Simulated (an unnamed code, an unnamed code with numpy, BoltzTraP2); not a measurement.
# Carriers in GeCl2 (invented, CdI2 type), part 2 of 3

Aim: where do the bands of GeCl2 (invented, CdI2 type) have their extrema, how heavy are electrons and holes, and what Seebeck coefficient follows?

unnamed code; DFT PBEsol, scalar-relativistic, plane waves, PAW.

So far, gap on the ground-state mesh (eV): step 2 (a first look on a coarse mesh) 2.37; step 3 (rough relaxation) 2.35; step 5 (tighter thresholds) 2.35; step 9 (curvature at the band edges) 2.35.

### Step 10. Boltzmann transport at constant relaxation time

The bands are interpolated by star functions and summed on a fine mesh. With rigid bands and one relaxation time τ, the Seebeck coefficient is free of τ and the conductivities scale with it.

This step: DFT PBEsol, scalar-relativistic, plane waves, PAW (unnamed code with numpy post-processing).

This step gave:

| Quantity | Value |
| --- | --- |
| hole density-of-states mass at 300 K | 2.59 m_e, all valleys |
| electron density-of-states mass at 300 K | 0.735 m_e, all valleys; rough where light |
| gap used | 2.349 eV |

Rigid bands, constant relaxation time; rows that the mesh does not resolve are left out; y agrees with x. Transport, by row, the first 40 of 48 rows:

```
T (K)  doping (cm^-3, + holes)  mu - E_VBM (eV)  S x (uV/K)  S z (uV/K)  sigma/tau x (1/(Ω m s))  sigma/tau z (1/(Ω m s))  kappa_e/tau x (W/(m K s))  kappa_e/tau z (W/(m K s))  S² sigma/tau x (W/(m K² s))  S² sigma/tau z (W/(m K² s))  R_H, B along z (cm³/C)  Lorenz number (1e-8 V²/K²)  conductivity mass (m_e)  minority/majority carriers  mean S with tau ~ 1/DOS (uV/K)
  300                 -1.00e21            2.768       -16.2        -8.8                  5.48e19                  8.56e17                    3.90e14                    6.50e12                      1.45e10                     67000000                 -0.0061                        2.37                    0.766                    3.30e-48                            -6.7
  300                 -3.00e20            2.535       -56.7        -7.2                  2.06e19                  7.65e17                    1.35e14                    4.99e12                      6.60e10                     39800000                 -0.0207                        2.19                    0.605                    9.10e-44                           -43.4
  300                 -1.00e20            2.442      -109.2       -63.9                  7.32e18                  5.29e17                    4.77e13                    2.61e12                      8.73e10                       2.16e9                 -0.0624                        2.15                    0.557                    9.80e-42                           -63.7
  300                 -3.00e19            2.381      -182.9      -149.8                  2.27e18                  2.08e17                    1.41e13                    9.27e11                      7.59e10                       4.68e9                  -0.208                        2.05                    0.534                    3.50e-40                          -128.2
  300                 -1.00e19            2.343      -266.4      -237.7                  7.65e17                  7.49e16                    4.62e12                    3.19e11                      5.43e10                       4.23e9                  -0.625                        1.98                    0.527                    4.60e-39                          -208.3
  300                 -3.00e18            2.308      -365.9      -338.9                  2.31e17                  2.30e16                    1.37e12                    9.63e10                      3.09e10                       2.64e9                   -2.08                        1.95                    0.523                    5.90e-38                          -306.3
  300                 -1.00e18            2.279      -459.2      -432.8                  7.70e16                  7.73e15                    4.56e11                    3.22e10                      1.62e10                       1.45e9                   -6.24                        1.94                    0.522                    5.50e-37                          -399.2
  300                 -1.00e17            2.219      -657.1      -630.9                  7.71e15                  7.76e14                    4.55e10                     3.22e9                       3.33e9                       3.09e8                   -62.4                        1.94                    0.522                    5.60e-35                          -596.9
  300                  1.00e17           0.1798       844.1       809.9                  2.03e15                  1.19e15                    1.69e10                     6.59e9                       1.44e9                       7.79e8                    39.1                        2.57                     1.61                    5.60e-35                           749.4
  300                  1.00e18           0.1202       645.8       611.6                  2.03e16                  1.19e16                    1.69e11                    6.59e10                       8.45e9                       4.44e9                     3.9                        2.57                     1.61                    5.60e-37                           551.1
  300                  3.00e18           0.0917       551.5       517.1                  6.08e16                  3.55e16                    5.09e11                    1.98e11                      1.85e10                       9.51e9                     1.3                        2.58                     1.61                    6.20e-38                           456.7
  300                  1.00e19             0.06       448.9       414.2                  2.02e17                  1.18e17                    1.70e12                    6.58e11                      4.08e10                      2.02e10                   0.386                        2.59                     1.62                    5.50e-39                           353.8
  300                  3.00e19           0.0302       357.5       321.9                  6.05e17                  3.50e17                    5.13e12                    1.97e12                      7.73e10                      3.62e10                   0.126                        2.61                     1.63                    5.70e-40                           261.7
  300                  1.00e20          -0.0057       264.7         226                  2.00e18                  1.12e18                    1.74e13                    6.52e12                      1.40e11                      5.70e10                  0.0348                         2.7                     1.66                    4.30e-41                           165.9
  300                  3.00e20          -0.0454       197.9       151.8                  5.82e18                  2.99e18                    5.28e13                    1.87e13                      2.28e11                      6.89e10                 0.00916                        2.83                     1.73                    3.10e-42                              89
  300                  1.00e21          -0.0994       158.2       100.5                  1.83e19                  7.34e18                    1.53e14                    4.92e13                      4.58e11                      7.41e10                 0.00113                         2.7                     1.92                    1.10e-43                            24.9
  600                 -1.00e21            2.763       -33.2       -30.6                  5.34e19                  8.94e17                    7.06e14                    1.75e13                      5.88e10                       8.35e8                 -0.0061                        2.21                    0.785                    3.30e-24                           -14.3
  600                 -3.00e20            2.525       -99.6       -36.3                  1.99e19                  6.86e17                    2.27e14                    7.19e12                      1.97e11                       9.04e8                 -0.0208                         1.9                    0.628                    1.10e-21                           -75.8
  600                 -1.00e20            2.416      -176.2      -112.7                  7.01e18                  3.88e17                    7.67e13                    2.85e12                      2.18e11                       4.92e9                 -0.0625                        1.81                    0.587                    2.70e-20                          -131.1
  600                 -3.00e19            2.333      -269.8      -210.9                  2.15e18                  1.43e17                    2.33e13                    9.20e11                      1.57e11                       6.37e9                  -0.209                        1.78                     0.57                    4.50e-19                          -214.6
  600                 -1.00e19            2.269      -360.9      -303.9                  7.23e17                  5.08e16                    7.77e12                    3.13e11                      9.42e10                       4.69e9                  -0.626                        1.77                    0.565                    4.60e-18                          -302.8
  600                 -3.00e18            2.205      -463.3      -407.1                  2.18e17                  1.56e16                    2.33e12                    9.47e10                      4.67e10                       2.58e9                   -2.09                        1.76                    0.563                    5.30e-17                          -404.1
  600                 -1.00e18            2.147      -557.6      -501.6                  7.26e16                  5.22e15                    7.78e11                    3.17e10                      2.26e10                       1.31e9                   -6.26                        1.76                    0.562                    4.80e-16                          -498.1
  600                 -1.00e17            2.028      -755.9      -699.9                  7.26e15                  5.23e14                    7.78e10                     3.17e9                       4.15e9                       2.56e8                   -62.6                        1.76                    0.562                    4.90e-14                          -696.2
  600                  1.00e17           0.4432        1011         944                  1.71e15                  6.39e14                    2.02e10                     5.71e9                       1.75e9                       5.69e8                    7.93                        1.89                     2.08                    4.90e-14                           877.9
  600                  1.00e18           0.3242       812.2       745.7                  1.71e16                  6.38e15                    2.02e11                    5.70e10                      1.13e10                       3.55e9                   0.791                        1.89                     2.08                    4.90e-16                           679.5
  600                  3.00e18           0.2673       717.6       651.1                  5.14e16                  1.91e16                    6.04e11                    1.71e11                      2.65e10                       8.11e9                   0.263                        1.89                     2.08                    5.40e-17                           584.9
  600                  1.00e19           0.2049       614.1       547.6                  1.71e17                  6.37e16                    2.01e12                    5.69e11                      6.46e10                      1.91e10                  0.0777                        1.88                     2.08                    4.80e-18                           481.5
  600                  3.00e19           0.1477       520.1       453.6                  5.13e17                  1.90e17                    6.00e12                    1.70e12                      1.39e11                      3.91e10                  0.0248                        1.88                     2.09                    5.30e-19                           387.7
  600                  1.00e20           0.0842       418.6       352.4                  1.70e18                  6.19e17                    1.96e13                    5.53e12                      2.98e11                      7.69e10                 0.00635                        1.85                      2.1                    4.70e-20                             287
  600                  3.00e20            0.024       329.5       264.3                  5.04e18                  1.75e18                    5.58e13                    1.57e13                      5.48e11                      1.22e11                 0.00117                        1.79                     2.14                    4.90e-21                           200.5
  600                  1.00e21           -0.048         239         178                  1.63e19                  4.98e18                    1.60e14                    4.38e13                      9.30e11                      1.58e11                -3.93e-4                        1.62                     2.25                    3.60e-22                           122.5
  900                 -1.00e21            2.753       -51.7       -89.5                  5.12e19                  1.02e18                    9.51e14                    4.37e13                      1.37e11                       8.16e9                -0.00608                        2.09                    0.817                    5.20e-16                           -22.7
  900                 -3.00e20            2.506      -130.9       -73.1                  1.89e19                  6.01e17                    2.91e14                    1.07e13                      3.24e11                       3.21e9                 -0.0209                        1.71                    0.659                    4.20e-14                          -101.8
  900                 -1.00e20            2.375      -216.4      -151.7                  6.66e18                  2.96e17                    9.70e13                    3.50e12                      3.12e11                       6.81e9                 -0.0627                        1.61                    0.621                    6.80e-13                          -175.4
  900                 -3.00e19            2.265      -315.8      -251.4                  2.04e18                  1.04e17                    2.92e13                    1.05e12                      2.03e11                       6.56e9                  -0.209                        1.58                    0.607                    9.40e-12                          -268.5
  900                 -1.00e19            2.175      -409.1      -345.1                  6.83e17                  3.62e16                    9.75e12                    3.51e11                      1.14e11                       4.31e9                  -0.628                        1.57                    0.603                    9.00e-11                          -359.7
  900                 -3.00e18             2.08      -512.3      -448.5                  2.05e17                  1.10e16                    2.93e12                    1.05e11                      5.39e10                       2.22e9                   -2.09                        1.57                    0.602                     1.00e-9                          -462.2
  900                 -1.00e18            1.994      -606.8      -543.1                  6.85e16                  3.70e15                    9.76e11                    3.52e10                      2.52e10                       1.09e9                   -6.28                        1.57                    0.601                     9.30e-9                          -556.6
  900                 -1.00e17            1.815      -805.2      -741.4                  6.85e15                  3.70e14                    9.76e10                     3.52e9                       4.44e9                       2.04e8                   -62.8                        1.57                    0.601                     9.30e-7                          -754.8
```

Mean of the diagonal. The Seebeck coefficient by p-type doping:

```
p-type doping (cm^-3)  300 K (μV/K)  600 K (μV/K)  900 K (μV/K)
               1.0e17           833           988          1041
               1.0e18           634           790           843
               3.0e18           540           695           748
               1.0e19           437           592           644
               3.0e19           346           498           550
               1.0e20           252           396           446
               3.0e20           182           308           353
               1.0e21           139           219           253
```

The density of states has structure finer than the step of the table below, so its rows give means over 0.2 eV, whole bins alone (the curve runs from -1.5 to 3.84 eV). Peaks (eV: height): -0.18: 8.65, 3.54: 2.65.

Table of density of states by energy, zero at the valence-band maximum; means over each step:

```
energy (eV)  density of states (states/eV/cell)
       -1.2                                   0
       -1.0                              0.0166
       -0.8                               0.153
       -0.6                                1.46
       -0.4                                2.82
       -0.2                                5.29
        0.0                               0.256
        0.2                                   0
        0.4                                   0
        0.6                                   0
        0.8                                   0
        1.0                                   0
        1.2                                   0
        1.4                                   0
        1.6                                   0
        1.8                                   0
        2.0                                   0
        2.2                                   0
        2.4                              0.0822
        2.6                               0.230
        2.8                               0.291
        3.0                               0.451
        3.2                               0.979
        3.4                                1.86
        3.6                                2.18
```

Settings: bands on 18×18×10 points, 1866 star functions (5 a point), sums on 99×99×50; no shift of the gap.

The thermal density-of-states mass of electrons, 0.73 mₑ, agrees with 0.69 mₑ from the curvature and the valley count.

Measured cost of this study's runs, whether or not they are used above (unnamed code, PBEsol, GeCl2, 3 atoms, cutoff 420 eV), all on 2 threads of Arm Neoverse V2, shared host:

| run | k-mesh | dense mesh | runs | wall time |
| --- | --- | --- | --- | --- |
| SCF | 6×6×4 | – | 1 | 1.3 s |
| cell relaxation | 6×6×4 | – | 1 | 4.7 s |
| cell relaxation | 9×9×6 | – | 2 | 7 to 9.3 s each |
| SCF, dense-mesh levels and bands, from a saved state | 9×9×6 | 18×18×10 | 1 | 10 s |
| SCF and states at listed k-points, from a saved state | 9×9×6 | – | 3 | 2.7 to 5.8 s each |

(Part 2 of 3 ends here.)

[Launcher and loader lines and one remark on files are left out of these logs.]

[Logs are printed without paths, hosts, clocks, repeated set-up lines and the standing remarks that a program may print on its own settings, such as how far it seeks lower states.]

[Hosts, paths, dates, database ids (printed as entryN), source tags and the programs' standing remarks are cut or masked in the printed files.]
